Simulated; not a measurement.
# Pd(100) + 3 layers Al(100) / 5.0 Å vacuum / Pd(100): current against voltage

What do a few layers of another metal do to the tunnel current? Case: Pd(100) + 3 layers Al(100) / 5.0 Å vacuum / Pd(100).

Main program and level: unnamed code; plane-wave DFT, PBE, PAW files; density and current solved under bias between two reservoirs (Landauer), atoms on ideal sites; PAW set soft_1.

## 1. The structure

The cell holds 29 atoms: 26 Pd and 3 Al. Cell: a = 2.751 Å, b = 2.751 Å, c = 72.130 Å, α = 90.0°, β = 90.0°, γ = 90.0°. It derives from Pd and Al. Regions: left lead, 16 atoms (13 Pd and 3 Al); right lead, 13 atoms (13 Pd). Vacuum lies along c.

## 2. The bias sweep

The density is solved on a 7×7 mesh with one point along the slab's normal, since vacuum closes the cell; the transmission takes a finer 16×16 mesh, because tunnelling weighs small parts of the zone. The current is taken at 300 K, and the energy step of 0.036 eV resolves that Fermi function; the density is filled with the wider smearing of 0.1 eV, which the coarser mesh needs. The outer part of each lead acts as a reservoir. Both signs of the bias are run because the two electrodes differ.

Input file input.yaml:

```yaml
crystal:
  lattice:
    - [2.7505039575, 0.0, 0.0]
    - [0.0, 2.7505039575, 0.0]
    - [0.0, 0.0, 72.1298830169]
  atoms:
    - { symbol: Pd, position: [0.0, 0.0, 0.0970471559] }
    - { symbol: Pd, position: [0.5, 0.5, 0.1240110149] }
    - { symbol: Pd, position: [0.0, 0.0, 0.150974874] }
    - { symbol: Pd, position: [0.5, 0.5, 0.1779387331] }
    - { symbol: Pd, position: [0.0, 0.0, 0.2049025921] }
    - { symbol: Pd, position: [0.5, 0.5, 0.2318664512] }
    - { symbol: Pd, position: [0.0, 0.0, 0.2588303103] }
    - { symbol: Pd, position: [0.5, 0.5, 0.2857941693] }
    - { symbol: Pd, position: [0.0, 0.0, 0.3127580284] }
    - { symbol: Pd, position: [0.5, 0.5, 0.3397218874] }
    - { symbol: Pd, position: [0.0, 0.0, 0.3666857465] }
    - { symbol: Pd, position: [0.5, 0.5, 0.3936496056] }
    - { symbol: Pd, position: [0.0, 0.0, 0.4206134646] }
    - { symbol: Al, position: [0.5, 0.5, 0.449289743] }
    - { symbol: Al, position: [0.0, 0.0, 0.4796784407] }
    - { symbol: Al, position: [0.5, 0.5, 0.5100671383] }
    - { symbol: Pd, position: [0.5, 0.5, 0.5793865354] }
    - { symbol: Pd, position: [0.0, 0.0, 0.6063503944] }
    - { symbol: Pd, position: [0.5, 0.5, 0.6333142535] }
    - { symbol: Pd, position: [0.0, 0.0, 0.6602781126] }
    - { symbol: Pd, position: [0.5, 0.5, 0.6872419716] }
    - { symbol: Pd, position: [0.0, 0.0, 0.7142058307] }
    - { symbol: Pd, position: [0.5, 0.5, 0.7411696897] }
    - { symbol: Pd, position: [0.0, 0.0, 0.7681335488] }
    - { symbol: Pd, position: [0.5, 0.5, 0.7950974079] }
    - { symbol: Pd, position: [0.0, 0.0, 0.8220612669] }
    - { symbol: Pd, position: [0.5, 0.5, 0.849025126] }
    - { symbol: Pd, position: [0.0, 0.0, 0.8759889851] }
    - { symbol: Pd, position: [0.5, 0.5, 0.9029528441] }
kpoints:
  mp_grid: { grid: [7, 7, 1] }
hamiltonian:
  xc: pbe
  pseudopotentials: { kind: paw, paw: { folder: soft_1 } }
scf:
  occupations: { method: fermi_dirac, width: 0.1 }
  max_iter: 80
output:
  current_voltage:
    leads: [[5, 7], [21, 23]]
    bias: [0.5, -0.5, 1.0, -1.0]
    kmesh: [16, 16]
    de: 0.036
    electrode_ends: [15, 16]
  write_potential: true
  write_density: true
  volumetric_format: npy
  elf: true
```

Launch:

```
> dft run input.yaml --threads 4 --pin off --max-ram 15360MiB --backend cpu --events-out ev --progress --plain --runs-dir out
```

Numbers of over 12 decimals in the logs are rounded to 6 here.

Output:

```text
Engine: dft, aarch64-unknown-linux-gnu
Pseudopotentials: kind: paw
Pseudopotential: Pd, paw, valence charge 18, recommended cutoff 420 eV (normal), soft_1/Pd.paw
Pseudopotential: Al, paw, valence charge 3, recommended cutoff 420 eV (normal), soft_1/Al.paw
Functional definition: PBE
  parameter kappa = 0.804
  parameter beta = 0.066725
  exchange = pbe_x(kappa = kappa, mu = beta*pi^2/3)
  correlation = pbe_c(beta = beta)
Crystal: 29 atoms, lattice volume = 545.682 Å³
Basis set: ecut = 420 eV, 10885 PW (Γ)
Bands: 287, of which v1, the nominal top of the filled ones, is band 239 counted from 1 (238 counted from 0)
Symmetry: 8 space group operations
Space group: P4mm (ITA 99), of the structure as read, at distance tolerance 8.2e-5 Å
k-points: 10 of 49
Non-local potential: Pd, projectors of the file, l = 0: 2, l = 1: 2, l = 2: 2, l = 3: 1
Non-local potential: Al, projectors of the file, l = 0: 2, l = 1: 2, l = 2: 1
PAW form: soft (Blöchl's): semilocal exchange-correlation on the pseudo side does not see the compensation charge
PAW one-centre angular grid: Pd, 590 points (default); XC on 64 Gauss nodes
PAW one-centre angular grid: Al, 110 points (default); XC on 64 Gauss nodes
Initial wavefunctions: pseudopotential atomic-orbital guess
Functional: x = pbe(κ = 0.804, μ = 0.219515), c = pbe(β = 0.066725)
SCF iter   1: F=—  HF=-182942.438282 eV  |F-HF|=—  |Δ(HF+E_count)|=         —  Δρ=1.56e-1  dr2=2.36e3  ethr=3.10e-3  ⟨swp⟩=6.3  Hψ=11083  notcnv=0  defer=76
preconditioner: auto → LDOS  [metal: Δε(μ)=0.006 eV  Ē_g=6.729 eV  σ=0.100 eV  W_gap=0.02  n_scr=184 (ndim 8)  ℏωp=26.1 eV  f_vac=0.191  D(μ)=53.79/eV (n_scr^D=672)  β→1.0]
SCF iter   2: F=—  HF=-182947.922495 eV  |F-HF|=—  |Δ(HF+E_count)|=    5.48e0  Δρ=1.78e-1  dr2=2.45e2  ethr=3.10e-3  ⟨swp⟩=3.4  Hψ=7559  notcnv=0  defer=202
SCF iter   3: F=—  HF=-182907.164047 eV  |F-HF|=—  |Δ(HF+E_count)|=    4.08e1  Δρ=1.60e-2  dr2=5.57e0  ethr=3.10e-3  ⟨swp⟩=2.7  Hψ=6004  notcnv=0  defer=287
SCF iter   4: F=—  HF=-182906.943700 eV  |F-HF|=—  |Δ(HF+E_count)|=   2.20e-1  Δρ=3.17e-3  dr2=3.94e-1  ethr=1.17e-3  ⟨swp⟩=2.7  Hψ=4333  notcnv=0  defer=250
SCF iter   5: F=—  HF=-182906.919481 eV  |F-HF|=—  |Δ(HF+E_count)|=   2.42e-2  Δρ=2.29e-3  dr2=8.94e-2  ethr=8.25e-5  ⟨swp⟩=2.1  Hψ=3945  notcnv=0  defer=250
SCF iter   6: F=—  HF=-182906.919186 eV  |F-HF|=—  |Δ(HF+E_count)|=   2.94e-4  Δρ=9.77e-4  dr2=2.72e-2  ethr=1.87e-5  ⟨swp⟩=1.9  Hψ=3381  notcnv=0  defer=250
SCF iter   7: F=—  HF=-182906.919011 eV  |F-HF|=—  |Δ(HF+E_count)|=   1.76e-4  Δρ=4.56e-4  dr2=6.69e-3  ethr=5.70e-6  ⟨swp⟩=1.7  Hψ=2867  notcnv=0  defer=250
SCF iter   8: F=—  HF=-182906.918823 eV  |F-HF|=—  |Δ(HF+E_count)|=   1.88e-4  Δρ=2.06e-4  dr2=9.31e-4  ethr=1.40e-6  ⟨swp⟩=1.8  Hψ=2994  notcnv=0  defer=250
SCF iter   9: F=—  HF=-182906.918809 eV  |F-HF|=—  |Δ(HF+E_count)|=   1.39e-5  Δρ=9.21e-5  dr2=8.79e-5  ethr=1.95e-7  ⟨swp⟩=2.0  Hψ=3788  notcnv=0  defer=250
SCF iter  10: F=—  HF=-182906.918972 eV  |F-HF|=—  |Δ(HF+E_count)|=   1.63e-4  Δρ=2.56e-5  dr2=1.68e-5  ethr=1.84e-8  ⟨swp⟩=2.0  Hψ=3888  notcnv=0  defer=250
SCF iter  11: F=—  HF=-182906.918972 eV  |F-HF|=—  |Δ(HF+E_count)|=   5.32e-7  Δρ=1.42e-5  dr2=2.76e-6  ethr=3.53e-9  ⟨swp⟩=2.0  Hψ=3836  notcnv=0  defer=250
SCF iter  12: F=—  HF=-182906.918972 eV  |F-HF|=—  |Δ(HF+E_count)|=   1.18e-8  Δρ=5.78e-6  dr2=8.05e-7  ethr=5.79e-10  ⟨swp⟩=2.0  Hψ=3725  notcnv=0  defer=250
SCF iter  13: F=—  HF=-182906.918972 eV  |F-HF|=—  |Δ(HF+E_count)|=   2.07e-8  Δρ=2.76e-6  dr2=1.37e-7  ethr=1.69e-10  ⟨swp⟩=1.7  Hψ=3159  notcnv=0  defer=250
SCF iter  14: F=-182906.918972 eV  HF=-182906.918972 eV  |F-HF|=3.70e-8  |Δ(HF+E_count)|=  7.28e-10  Δρ=1.43e-6  dr2=4.15e-8  ethr=2.10e-11  ⟨swp⟩=12.8  Hψ=10104  notcnv=0
SCF 1 converged in 14 iterations: F = -182906.918972 eV  dr2 = 4.15e-8
  greatest PAW one-centre occupation: 0.999 electrons in one spin orbital (limit 2), on the Pd atom at site 11 (counted from 0), in its partial waves of l = 0
bias +0 V, iteration  1: dr2 4.42e-1 eV, mean Fermi level 13.5212 eV
bias +0 V, iteration  2: dr2 1.87e-2 eV, mean Fermi level 13.5166 eV
bias +0 V, iteration  3: dr2 7.29e-3 eV, mean Fermi level 13.5235 eV
bias +0 V, iteration  4: dr2 1.07e-3 eV, mean Fermi level 13.5197 eV
bias +0 V, iteration  5: dr2 1.70e-4 eV, mean Fermi level 13.5207 eV
bias +0 V, iteration  6: dr2 2.60e-5 eV, mean Fermi level 13.5208 eV
bias +0 V, iteration  7: dr2 4.66e-6 eV, mean Fermi level 13.5207 eV
bias +0 V, iteration  8: dr2 9.13e-7 eV, mean Fermi level 13.5206 eV
bias +0 V, iteration  9: dr2 1.91e-7 eV, mean Fermi level 13.5206 eV
bias +0 V, iteration 10: dr2 4.87e-8 eV, mean Fermi level 13.5206 eV
bias +0.5 V, iteration  1: dr2 2.96e3 eV, mean Fermi level 13.5923 eV
bias +0.5 V, iteration  2: dr2 8.62e2 eV, mean Fermi level 13.5071 eV
bias +0.5 V, iteration  3: dr2 3.28e0 eV, mean Fermi level 13.5024 eV
bias +0.5 V, iteration  4: dr2 3.09e-1 eV, mean Fermi level 13.4975 eV
bias +0.5 V, iteration  5: dr2 2.87e-1 eV, mean Fermi level 13.4982 eV
bias +0.5 V, iteration  6: dr2 1.75e-1 eV, mean Fermi level 13.4986 eV
bias +0.5 V, iteration  7: dr2 2.39e-2 eV, mean Fermi level 13.4989 eV
bias +0.5 V, iteration  8: dr2 1.00e-4 eV, mean Fermi level 13.4991 eV
bias +0.5 V, iteration  9: dr2 2.48e-4 eV, mean Fermi level 13.4991 eV
bias +0.5 V, iteration 10: dr2 1.20e-4 eV, mean Fermi level 13.4992 eV
bias +0.5 V, iteration 11: dr2 1.86e-5 eV, mean Fermi level 13.4992 eV
bias +0.5 V, iteration 12: dr2 8.55e-6 eV, mean Fermi level 13.4992 eV
bias +0.5 V, iteration 13: dr2 3.60e-6 eV, mean Fermi level 13.4992 eV
bias +0.5 V, iteration 14: dr2 2.64e-7 eV, mean Fermi level 13.4992 eV
bias +0.5 V, iteration 15: dr2 1.35e-7 eV, mean Fermi level 13.4992 eV
bias +0.5 V, iteration 16: dr2 7.36e-8 eV, mean Fermi level 13.4992 eV
bias -0.5 V, iteration  1: dr2 9.96e-3 eV, mean Fermi level 13.5424 eV
bias -0.5 V, iteration  2: dr2 2.25e-3 eV, mean Fermi level 13.5420 eV
bias -0.5 V, iteration  3: dr2 6.89e-4 eV, mean Fermi level 13.5417 eV
bias -0.5 V, iteration  4: dr2 4.08e-4 eV, mean Fermi level 13.5417 eV
bias -0.5 V, iteration  5: dr2 2.31e-5 eV, mean Fermi level 13.5416 eV
bias -0.5 V, iteration  6: dr2 1.20e-5 eV, mean Fermi level 13.5415 eV
bias -0.5 V, iteration  7: dr2 1.67e-6 eV, mean Fermi level 13.5416 eV
bias -0.5 V, iteration  8: dr2 2.93e-7 eV, mean Fermi level 13.5416 eV
bias -0.5 V, iteration  9: dr2 2.56e-7 eV, mean Fermi level 13.5416 eV
bias -0.5 V, iteration 10: dr2 4.43e-8 eV, mean Fermi level 13.5416 eV
bias +1 V, iteration  1: dr2 3.31e-2 eV, mean Fermi level 13.4802 eV
bias +1 V, iteration  2: dr2 2.32e-1 eV, mean Fermi level 13.4781 eV
bias +1 V, iteration  3: dr2 3.49e-2 eV, mean Fermi level 13.4788 eV
bias +1 V, iteration  4: dr2 2.65e-3 eV, mean Fermi level 13.4784 eV
[...]
bias -1 V, iteration  8: dr2 3.80e-5 eV, mean Fermi level 13.5624 eV
bias -1 V, iteration  9: dr2 2.89e-5 eV, mean Fermi level 13.5623 eV
bias -1 V, iteration 10: dr2 3.32e-4 eV, mean Fermi level 13.5620 eV
bias -1 V, iteration 11: dr2 2.86e-5 eV, mean Fermi level 13.5622 eV
bias -1 V, iteration 12: dr2 1.05e-5 eV, mean Fermi level 13.5622 eV
bias -1 V, iteration 13: dr2 1.14e-6 eV, mean Fermi level 13.5622 eV
bias -1 V, iteration 14: dr2 9.95e-7 eV, mean Fermi level 13.5622 eV
bias -1 V, iteration 15: dr2 7.55e-7 eV, mean Fermi level 13.5622 eV
bias -1 V, iteration 16: dr2 3.16e-7 eV, mean Fermi level 13.5622 eV
bias -1 V, iteration 17: dr2 2.10e-7 eV, mean Fermi level 13.5622 eV
bias -1 V, iteration 18: dr2 3.24e-7 eV, mean Fermi level 13.5622 eV
bias -1 V, iteration 19: dr2 4.08e-8 eV, mean Fermi level 13.5622 eV
transmission: 225 of 2250 steps passed
transmission: 450 of 2250 steps passed
[...]
transmission: 2250 of 2250 steps passed
WARN: The output density's exchange-correlation potential varies sharply where the density is thin. Do not read a vacuum level from v_tot or v_xc, or from such a field of the output density. On a cell that repeats whose density bears no net charge and no dipole along the vacuum's axis use v_es (v_loc + v_h of the components); under efield.dipole_correction with no amplitude use v_es + v_field, which holds any externa [...]
SCF converged after 14 iterations
Free energy (F): -182906.918972 eV
Harris-Foulkes:  -182906.918972 eV  (|F-HF|=3.70e-8)
Internal energy: -182905.256131 eV  (E = F + TS)
E sigma→0 (E₀):  -182906.087552 eV
Entropy (-TS):   -1.662841 eV (-57.339 meV/atom)
Fermi energy:    13.516157 eV
--- Per-component energies (eV) ---
  E_band       = -6401.882287
  E_kinetic    = 11736.680576
  E_local      = -760153.576486  (includes V_loc(G=0)·N_el)
  E_nonlocal   = 9669.573129
  E_hartree    = 374046.312739
  E_xc         = -3714.302896
  E_vxc        = -4641.768073  (∫ρ·V_xc dr)
  E_paw        = -100492.078480  (= ΣΔE_a)
  E_vpaw       = -11105.353473  (= ΣTr[D̂ρ^β])
  E_aug_tail   = 0.006252  (compensation charges beyond the density's cutoff)
  E_ewald      = 286002.129035
  E_smearing   = -1.662841  (= −TS)
  E_closure    = -0.000000  (closes the sum)
  Σ components = -182906.918972   (vs F -182906.918972, Δ=0.00e0)
--- Band table (eV; the first three rows and the last of 10) ---
  k-point 0: bands = [... 235 lower, 13.1735, 13.2332, 13.2909, 13.3349, 13.3666, 13.3666, 13.3798, 13.4005, ... 44 higher]
  k-point 1: bands = [... 235 lower, 13.0249, 13.0912, 13.1132, 13.1138, 13.1889, 13.2289, 13.2799, 13.3503, ... 44 higher]
  k-point 2: bands = [... 235 lower, 13.1049, 13.1883, 13.2501, 13.2718, 13.3017, 13.3416, 13.3810, 13.3834, ... 44 higher]
  k-point 9: bands = [... 235 lower, 13.8577, 13.8639, 13.8679, 14.1292, 14.8853, 15.7175, 15.7358, 15.9566, ... 44 higher]
--- Current–voltage curve ---
  leads      : [5, 7] from 7.00 to 30.34 and [21, 23] from 41.79 to 65.13 Å, reservoirs outside 21.85 and 50.28
  electrodes : end at 36.79 and 41.79 Å
  density    : 326 bands, filled at a thermal energy of 1.000e-1 eV; current at 300 K
  bias (V)   current (A)   every other point   every other energy   edges, levels   drop (V)   electrons moved   misfit (meV)   iterations
        +0      0.0000e0            0.0000e0             0.0000e0        0.0000e0     +0.000            0.00e0           52.8   10
      +0.5     1.0735e-6           1.0005e-6            1.0733e-6       3.8382e-9     +0.496           8.94e-3           53.5   16
      -0.5    -1.3800e-6          -1.4631e-6           -1.3794e-6       1.0360e-8     -0.495          -8.83e-3           53.9   10
        +1     2.2658e-6           2.0130e-6            2.2746e-6       7.8418e-9     +0.991           1.78e-2           52.6   15
        -1    -3.4510e-6          -3.4129e-6           -3.4439e-6       3.9384e-8     -0.987          -1.72e-2           54.3   19
  At 0 V the conductance is 2.3830e-6 S, 3.1499e13 S/m².
```

The job ended after 33 min (4 threads of Arm Neoverse V1, shared host; peak memory 4.5 GiB; 1.8 h of CPU time).

Numbers from this step:

```
free energy                               : -182906.9190 eV
energy at zero smearing                   : -182906.0876 eV
Fermi energy                              : 13.52 eV
conductance at 0 V                        : 3.15e13 S/m²
conductance at 0 V per cell               : 0.03076 G₀
current at 0.5 V                          : 1.07e-6 A
voltage drop at 0.5 V                     : 0.4963 V
current at -0.5 V                         : -1.38e-6 A
voltage drop at -0.5 V                    : -0.4951 V
current at 1 V                            : 2.27e-6 A
voltage drop at 1 V                       : 0.9910 V
current at -1 V                           : -3.45e-6 A
voltage drop at -1 V                      : -0.9872 V
cell area                                 : 7.565 Å²
I/V at the lowest positive bias, per cell : 0.02771 G₀
```

Cell area 7.565 Å². The current through one cell, I by bias:

```tsv
bias (V)	current through one cell, I (μA)
-1.000	-3.45
-0.500	-1.38
0.000	0
0.500	1.07
1.000	2.27
```

Curves for up to five of the biases; the window between the two Fermi levels is ±V/2. The transmission per spin, zone mean by energy, zero at the mean Fermi level; read off at these points:

```tsv
energy (eV)	0 V	0.5 V	-0.5 V	1 V	-1 V
-0.792	-	-	-	0.0500	0.0205
-0.684	-	-	-	0.0226	0.0276
-0.576	-	-	-	0.0182	0.0374
-0.468	-	0.0345	0.0418	0.0259	0.0341
-0.324	-	0.0216	0.0407	0.0222	0.0401
-0.252	0.0634	0.0237	0.0320	0.0231	0.0412
-0.216	0.0447	0.0266	0.0329	0.0345	0.0396
-0.108	0.0393	0.0255	0.0374	0.0351	0.0441
0.000	0.0285	0.0276	0.0353	0.0287	0.0415
0.108	0.0301	0.0276	0.0335	0.0304	0.0467
0.216	0.0321	0.0293	0.0337	0.0316	0.0451
0.324	-	0.0315	0.0332	0.0313	0.0578
0.468	-	0.0375	0.0393	0.0326	0.0464
0.576	-	-	-	0.0354	0.0479
0.684	-	-	-	0.0407	0.0538
0.792	-	-	-	0.0450	0.0628
```

Open channels of the leads at 0 V, zone mean against energy, zero at the Fermi level:

```tsv
energy (eV)	channels left	channels right
-0.288	2.38	2.38
-0.252	2.34	2.34
-0.216	2.25	2.25
-0.180	2.31	2.30
-0.144	2.20	2.23
-0.108	2.05	2.06
-0.072	1.93	1.91
-0.036	1.58	1.60
0.000	1.38	1.38
0.036	1.22	1.22
0.072	0.973	1.00
0.108	1.00	1.00
0.144	0.973	0.973
0.180	1.02	1.02
0.216	0.863	0.863
0.252	0.645	0.738
0.288	0.676	0.676
```

The Hartree potential energy less that at 0 V, planar mean by z:

```tsv
z (Å)	0.5 V (eV)	-0.5 V (eV)	1 V (eV)	-1 V (eV)
0	-0.0208	0.0232	-0.0421	0.0441
5	0.203	-0.202	0.406	-0.404
10	0.229	-0.229	0.457	-0.458
15	0.228	-0.228	0.456	-0.457
20	0.226	-0.227	0.451	-0.454
25	0.227	-0.227	0.452	-0.454
30	0.225	-0.225	0.449	-0.445
35	0.220	-0.222	0.440	-0.442
40	-0.169	0.177	-0.327	0.355
45	-0.270	0.268	-0.539	0.533
50	-0.270	0.268	-0.539	0.534
55	-0.270	0.269	-0.540	0.538
60	-0.271	0.270	-0.541	0.541
65	-0.272	0.271	-0.543	0.541
70	-0.118	0.120	-0.237	0.238
```

Valence density in the ca plane at fractional y = 0.500, with atoms of Pd and Al within 0.2 Å of it. It is the smooth field of the valence electrons, not physical close to the nuclei.

Ten steps, logarithmic in the rise over the least value, from '0' (0 e/Å³) to '9' (16 e/Å³), each cell a mean:
```
11232211221122322112211111111111111111110000
12466421111235653211111111111111111111110000
24788631111258875211111110111111111111111000
25899741111369996211111100011111111100111000
24799731111268985211111100111111111100111000
13577521111246764211111111111111111111110000
12344221111123432112111111111111111111110000
11222211222112221122211111111111111111110000
```
Columns run along c (16.0 Å, from fractional 0.32 to 0.55 of the cell), rows up along a (2.8 Å). Atoms in or near the plane, at fractional coordinates: Pd at (0.34, 0.50), Pd at (0.39, 0.50), Al at (0.45, 0.50), Al at (0.51, 0.50).

Electrostatic potential energy in the ca plane at fractional y = 0.500, with atoms of Pd and Al within 0.2 Å of it. With pseudopotentials it is smooth inside the atoms' cores, unlike the true potential.

Values in eV, 5 rows by 16 columns, each cell a mean:
```
 13   4  14  15  12   5  15  15  11   6  14  13  13   6  13  18
  1 -33   8  16  -7 -30  12  16   4   3  12  15   8   4   6  17
 -5 -42   4  17 -15 -39  10  16   5  10  11  16   6  13   5  17
  6 -21  11  16   0 -18  13  15   5   1  13  14  10   0   9  17
 15  11  15  14  14  12  15  14  13  10  14  12  14  10  14  18
```
Columns run along c (16.0 Å, from fractional 0.32 to 0.55 of the cell; values clipped at the 3rd and 97th percentile), rows up along a (2.8 Å). Atoms in or near the plane, at fractional coordinates: Pd at (0.34, 0.50), Pd at (0.39, 0.50), Al at (0.45, 0.50), Al at (0.51, 0.50).

ELF in the ca plane at fractional y = 0.500, with atoms of Pd and Al within 0.2 Å of it. It is the smooth field of the valence electrons, not physical close to the nuclei.

Ten even steps from '0' (0.19 × 1e-1) to '9' (8.23 × 1e-1), each cell a mean:
```
22222222222222222222224677777777776789997410
22344322222224442222235654676655666666898510
23444432111244344211235410256433445411488620
24422531111253235211234205045322244217278620
24433531111254344211235301145432345302278620
22444422112234443222235532476544556544798520
22233222222223332222234667777667766789997410
22222222222222222222224677777788876789986310
```
Columns run along c (16.0 Å, from fractional 0.32 to 0.55 of the cell), rows up along a (2.8 Å). Atoms in or near the plane, at fractional coordinates: Pd at (0.34, 0.50), Pd at (0.39, 0.50), Al at (0.45, 0.50), Al at (0.51, 0.50).

The biased cycles converged, and the potential of a lead differs from one period to the next by at most 54 meV, more than the few hundredths of an eV wanted.

By hand: at 1 V the transmission averages 0.0289 per spin between −V/2 and V/2, so I ≈ G0 T V = 7.748×10⁻⁵ S × 0.0289 × 1 V = 2.2e-6 A, against 2.3e-6 A from the program's sum.

## 3. Slope of the curve

This step: plane-wave DFT, PBE, PAW files; density and current solved under bias between two reservoirs (Landauer), differences of the sweep; PAW set soft_1.

dI/dV by differences against bias:

```tsv
bias (V)	dI/dV by differences (G0 a cell)
-0.750	0.0535
-0.250	0.0356
0.250	0.0277
0.750	0.0308
```

Rectification, by row:

```tsv
|V| (V)	I(+V) / |I(-V)|
0.5	0.7779
1	0.6566
```

## 4. What came out

| Quantity | Value |
| --- | --- |
| conductance at 0 V | 3.1e13 S/m² |
| current density at -1 V | -4.56e13 A/m² |
| current density at -0.5 V | -1.82e13 A/m² |
| current density at 0.5 V | 1.42e13 A/m² |
| current density at 1 V | 3.00e13 A/m² |
| voltage drop at 1 V | 0.991 V |

What this shows: The junction passes 3.0e13 A/m² at 1 V and has a conductance of 3.1e13 S/m² at 0 V. With 0.031 G0 per surface cell the junction is in the tunnelling regime. 99.1 % of the bias falls between the cuts in the two leads at 1 V, the rest at the reservoirs. From 0.5 to 1 V in size, I/V changes by a factor of 1.1 on the positive branch (near linear) and 1.3 on the negative one (superlinear). At ±1 V the current is 1.5 times larger when the upper lead has the higher Fermi level, and the half mesh gives the same sense (1.7). The leads' potential fails to repeat by up to 54 meV, more than the few hundredths of an eV wanted. On every other k-point the current differs by up to 11 % (at 1 V), so the mesh isn't converged. Al(100) is compressed by 3.9 % in plane to fit Pd(100), at its own atomic volume.

[Logs are printed without paths, hosts, clocks, repeated set-up lines and the standing remarks that a program may print on its own settings, such as how far it seeks lower states.]

[Hosts, paths, dates, database ids (printed as entryN), source tags and the programs' standing remarks are cut or masked in the printed files.]
